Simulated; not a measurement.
# RhS2 (1T sheet): how robust is the cRPA U?

Aim: hold the target of a cRPA run on RhS2 (1T sheet) and move one thing at a time.

Main program and level: unnamed code; constrained RPA on LDA, plane waves, PAW.

Report form: the programs' logs are mostly left out.

## Step 1: Starting point

The cell holds 3 atoms: 1 Rh and 2 S. Cell: a = 3.456 Å, b = 3.456 Å, c = 29.617 Å, α = 90.0°, β = 90.0°, γ = 120.0°. Vacuum lies along c.

The structure was relaxed with LDA. The structure was generated from a model, not taken from a measurement. The runs that relaxed it are not among those shown. The program's search for lower electronic states was switched off, so nothing shows that the state found is the lowest. The default PAW set here is soft_2. Its files were made with PBE. The Coulomb interaction is cut off across the vacuum.

## Step 2: Base: Rh t2g + anion p, bands v9 to v1, 6×6×1 mesh, medium accuracy

Constrained RPA screens the interaction with every transition except those inside the target bands, which a later many-body model would treat itself.

Contents of input.yaml:

```yaml
crystal:
  lattice:
    - [0.0, 2.44376723, 2.44376723]
    - [2.44376723, -2.44376723, 0.0]
    - [17.09949059, 17.09949059, -17.09949059]
  atoms:
    - { symbol: Rh, position: [0.0, 0.0, 0.3192165679] }
    - { symbol: S, position: [0.3333333333, 0.6666666667, 0.3597275861] }
    - { symbol: S, position: [0.6666666667, 0.3333333333, 0.2787055497] }
  periodic: [true, true, false]
kpoints:
  mp_grid: { grid: [12, 12, 1] }
hamiltonian:
  xc: lda
scf:
  occupations: { method: gaussian, width: 0.08 }
  n_extra_bands: 19
  max_iter: 150
  lower_state_search: "off"
output:
  crpa:
    kmesh: [6, 6, 1]
    target_bands: [v9, v1]
    projections:
      - { species: Rh, l: d, shell: 4, orbitals: [dxz, dyz, dxy] }
      - { species: S, l: p, shell: 3 }
  local_orbitals:
    kmesh: [12, 12, 1]
    orbitals:
      - { species: Rh, l: d, shell: 4, orbitals: [dxz, dyz, dxy] }
      - { species: S, l: p, shell: 3 }
    window: { bands: [v9, v1] }
    seedname: lo
```

On the command line:

```
$ dft run input.yaml --threads 8 --pin off --max-ram 14745MiB --backend cpu --events-out ev --progress --plain --runs-dir out
```

It took 2 min on 8 threads of Arm Neoverse V2, shared host; peak memory 2.7 GiB; 15 min of CPU time.

Numbers from this step:

- U: 3.815 eV
- U prime (inter-orbital): 2.885 eV
- J: 0.4526 eV
- bare V: 15.95 eV
- bare J: 0.6330 eV
- stated bound on U: 0.01542 eV
- U over bare V: 0.2392
- electrons in the window: 17.00
- head of the constrained inverse dielectric matrix: 0.5786
- least eigenvalue of the projection's overlap: 0.2854
- target functions: 9
- bands in the sums: 30
- r.m.s. miss of the model bands: 0.001374 eV
- width of the target bands: 6.397 eV
- weight of the projected orbitals in the window: 0.9529

On the Rh t2g shell, screening brings the on-site interaction from 15.9 eV down to U = 3.82 eV.

## Step 3: Changed: 9×9×1 mesh

input.yaml: that of step 2 with these lines changed.

```diff
@@ -21,3 +21,3 @@
   crpa:
-    kmesh: [6, 6, 1]
+    kmesh: [9, 9, 1]
     target_bands: [v9, v1]
@@ -26,8 +26 @@
       - { species: S, l: p, shell: 3 }
-  local_orbitals:
-    kmesh: [12, 12, 1]
-    orbitals:
-      - { species: Rh, l: d, shell: 4, orbitals: [dxz, dyz, dxy] }
-      - { species: S, l: p, shell: 3 }
-    window: { bands: [v9, v1] }
-    seedname: lo
```

The job ended after 8 min (8 threads; peak memory 2.9 GiB; 62 min of CPU time).

Numbers from this step:

```
U                                                 : 3.779 eV
U prime (inter-orbital)                           : 2.848 eV
J                                                 : 0.4530 eV
bare V                                            : 15.94 eV
bare J                                            : 0.6330 eV
stated bound on U                                 : 0.01442 eV
U over bare V                                     : 0.2371
electrons in the window                           : 17.00
head of the constrained inverse dielectric matrix : 0.5750
least eigenvalue of the projection's overlap      : 0.2854
target functions                                  : 9
bands in the sums                                 : 30
width of the target bands                         : 6.397 eV
weight of the projected orbitals in the window    : 0.9529
```

On the Rh t2g shell, screening brings the on-site interaction from 15.9 eV down to U = 3.78 eV.

## Step 4: Changed: 3×3×1 mesh

input.yaml: that of step 3 with these lines changed.

```diff
@@ -21,3 +21,3 @@
   crpa:
-    kmesh: [9, 9, 1]
+    kmesh: [3, 3, 1]
     target_bands: [v9, v1]
```

Wall time 18 s (8 threads); peak memory 2.5 GiB; 2.1 min of CPU time.

This step gave:

| Item | Value |
| --- | --- |
| U | 3.944 eV |
| U prime (inter-orbital) | 3.013 eV |
| J | 0.4530 eV |
| bare V | 16.01 eV |
| bare J | 0.6331 eV |
| stated bound on U | 0.01639 eV |
| U over bare V | 0.2464 |
| electrons in the window | 17.00 |
| head of the constrained inverse dielectric matrix | 0.5837 |
| least eigenvalue of the projection's overlap | 0.2854 |
| target functions | 9 |
| bands in the sums | 30 |
| width of the target bands | 6.397 eV |
| weight of the projected orbitals in the window | 0.9529 |

On the Rh t2g shell, screening brings the on-site interaction from 16.0 eV down to U = 3.94 eV.

## Step 5: Changed: smooth pair densities

input.yaml: that of step 4 with these lines changed.

```diff
@@ -21,3 +21,3 @@
   crpa:
-    kmesh: [3, 3, 1]
+    kmesh: [6, 6, 1]
     target_bands: [v9, v1]
@@ -26 +26,2 @@
       - { species: S, l: p, shell: 3 }
+    pair_densities: pseudo
```

Wall time 1.9 min (8 threads); peak memory 2.6 GiB; 14 min of CPU time.

Numbers from this step:

```yaml
u: 3.836 eV
u_prime_inter_orbital: 2.881 eV
j: 0.4650 eV
bare_v: 15.95 eV
bare_j: 0.6330 eV
stated_bound_on_u: 0.01569 eV
u_over_bare_v: 0.2406
electrons_in_the_window: 17.00
head_of_the_constrained_inverse_dielectric_matrix: 0.5789
least_eigenvalue_of_the_projection_s_overlap: 0.2854
target_functions: 9
bands_in_the_sums: 30
width_of_the_target_bands: 6.397 eV
weight_of_the_projected_orbitals_in_the_window: 0.9529
```

On the Rh t2g shell, screening brings the on-site interaction from 15.9 eV down to U = 3.84 eV.

## Step 6: Changed: accuracy high

input.yaml: that of step 5 with these lines changed.

```diff
@@ -26,2 +26,2 @@
       - { species: S, l: p, shell: 3 }
-    pair_densities: pseudo
+    accuracy: high
```

Elapsed: 3.4 min, on 8 threads; peak memory 2.8 GiB; 26 min of CPU time.

This step gave:

| Item | Value |
| --- | --- |
| U | 3.816 eV |
| U prime (inter-orbital) | 2.886 eV |
| J | 0.4527 eV |
| bare V | 15.95 eV |
| bare J | 0.6330 eV |
| stated bound on U | 8.46e-4 eV |
| U over bare V | 0.2393 |
| electrons in the window | 17.00 |
| head of the constrained inverse dielectric matrix | 0.5787 |
| least eigenvalue of the projection's overlap | 0.2854 |
| target functions | 9 |
| bands in the sums | 30 |
| width of the target bands | 6.397 eV |
| weight of the projected orbitals in the window | 0.9529 |

On the Rh t2g shell, screening brings the on-site interaction from 15.9 eV down to U = 3.82 eV.

## Step 7: Changed: more bands than orbitals

input.yaml: that of step 6 with these lines changed.

```diff
@@ -22,3 +22,3 @@
     kmesh: [6, 6, 1]
-    target_bands: [v9, v1]
+    target_bands: [v9, c1]
     projections:
@@ -26,2 +26 @@
       - { species: S, l: p, shell: 3 }
-    accuracy: high
```

It took 0.1 s on 8 threads; peak memory 0.081 GiB.

The program refused the input before any cycle.

The program's message: “Error: invalid value for `output.crpa.projections`: 9 orbital(s) selected but the target window spans 10 band(s); name one orbital per band of it”

The fault put into this input: more bands than orbitals.

## Step 8: Changed: PBE

This step: constrained RPA on PBE, plane waves, PAW.

input.yaml: that of step 7 with these lines changed.

```diff
@@ -13,3 +13,3 @@
 hamiltonian:
-  xc: lda
+  xc: pbe
 scf:
@@ -22,3 +22,3 @@
     kmesh: [6, 6, 1]
-    target_bands: [v9, c1]
+    target_bands: [v9, v1]
     projections:
```

Wall time 2 min (8 threads); peak memory 2.7 GiB.

This step gave:

```yaml
u: 3.884 eV
u_prime_inter_orbital: 2.945 eV
j: 0.4573 eV
bare_v: 16.05 eV
bare_j: 0.6383 eV
stated_bound_on_u: 0.01602 eV
u_over_bare_v: 0.2421
electrons_in_the_window: 17.00
head_of_the_constrained_inverse_dielectric_matrix: 0.5846
least_eigenvalue_of_the_projection_s_overlap: 0.2901
target_functions: 9
bands_in_the_sums: 30
width_of_the_target_bands: 6.342 eV
weight_of_the_projected_orbitals_in_the_window: 0.9542
```

On the Rh t2g shell, screening brings the on-site interaction from 16.0 eV down to U = 3.88 eV.

## Step 9: Changed: strain +3%

This step: constrained RPA on LDA, plane waves, PAW.

The cell differs from the one that the last finished run ended in (a 3.456 → 3.560 Å, b 3.456 → 3.560 Å).

input.yaml: that of step 8 with these lines changed.

```diff
@@ -2,4 +2,4 @@
   lattice:
-    - [0.0, 2.44376723, 2.44376723]
-    - [2.44376723, -2.44376723, 0.0]
+    - [0.0, 2.5170802469, 2.5170802469]
+    - [2.5170802469, -2.5170802469, 0.0]
     - [17.09949059, 17.09949059, -17.09949059]
@@ -13,3 +13,3 @@
 hamiltonian:
-  xc: pbe
+  xc: lda
 scf:
@@ -26 +26,8 @@
       - { species: S, l: p, shell: 3 }
+  local_orbitals:
+    kmesh: [12, 12, 1]
+    orbitals:
+      - { species: Rh, l: d, shell: 4, orbitals: [dxz, dyz, dxy] }
+      - { species: S, l: p, shell: 3 }
+    window: { bands: [v9, v1] }
+    seedname: lo
```

It took 2.4 min on 8 threads; peak memory 2.7 GiB.

This step gave:

```
U                                                 : 3.716 eV
U prime (inter-orbital)                           : 2.785 eV
J                                                 : 0.4532 eV
bare V                                            : 15.96 eV
bare J                                            : 0.6343 eV
stated bound on U                                 : 0.01520 eV
U over bare V                                     : 0.2328
electrons in the window                           : 17
head of the constrained inverse dielectric matrix : 0.5719
least eigenvalue of the projection's overlap      : 0.2955
target functions                                  : 9
bands in the sums                                 : 30
r.m.s. miss of the model bands                    : 0.001046 eV
width of the target bands                         : 5.901 eV
weight of the projected orbitals in the window    : 0.9550
```

On the Rh t2g shell, screening brings the on-site interaction from 16.0 eV down to U = 3.72 eV.

## Step 10: Side by side

Times are wall times on 8 threads of Arm Neoverse V2, shared host, good to a factor of about two.

| run | bare V (eV) | U (eV) | J (eV) | bound on U (eV) | width (eV) | time |
| --- | --- | --- | --- | --- | --- | --- |
| target window | 15.95 | 3.815 | 0.453 | 0.0154 | 6.40 | 2 min |
| 9×9×1 mesh | 15.94 | 3.779 | 0.453 | 0.0144 | 6.40 | 8 min |
| 3×3×1 mesh | 16.01 | 3.944 | 0.453 | 0.0164 | 6.40 | 18 s |
| smooth pair densities | 15.95 | 3.836 | 0.465 | 0.0157 | 6.40 | 1.9 min |
| accuracy high | 15.95 | 3.816 | 0.453 | 0.0008 | 6.40 | 3.4 min |
| PBE | 16.05 | 3.884 | 0.457 | 0.0160 | 6.34 | 2 min |
| strain +3% | 15.96 | 3.716 | 0.453 | 0.0152 | 5.90 | 2.4 min |

## Step 11: Outcome

```
target window         : U 3.82 eV, J 0.45 eV
9×9×1 mesh            : U 3.78 eV, J 0.45 eV
3×3×1 mesh            : U 3.94 eV, J 0.45 eV
smooth pair densities : U 3.84 eV, J 0.47 eV
accuracy high         : U 3.82 eV, J 0.45 eV
PBE                   : U 3.88 eV, J 0.46 eV
strain +3%            : U 3.72 eV, J 0.45 eV
```

In words: 9×9×1 mesh moves U by −0.04 eV at 3.9 times the time. 3×3×1 mesh moves U by +0.13 eV at 0.15 times the time. Smooth pair densities moves U by +0.02 eV (within the solver's bounds, for the mean over orbitals). Accuracy high moves U by +0.001 eV (within the solver's bounds, for the mean over orbitals). PBE moves U by +0.07 eV. Strain +3% moves U by −0.10 eV. The printed bound covers the solver alone, not the mesh. The parent state is non-magnetic and the interaction static (zero frequency); U depends on the window and the orbitals, so it belongs to this model alone. A window that holds the anion p bands defines a model with explicit ligands; its U belongs to that model and is not the U of DFT+U.

[Paths, hosts, dates, memory and timing lines, banners, echoed tables and standing remarks are left out of the program output.]

[Logs are printed without paths, hosts, clocks, repeated set-up lines and the standing remarks that a program may print on its own settings, such as how far it seeks lower states.]

[Runs of the session that timed out or met a known fault of the program may be left out.]

[Hosts, paths, dates, database ids (printed as entryN), source tags and the programs' standing remarks are cut or masked in the printed files.]
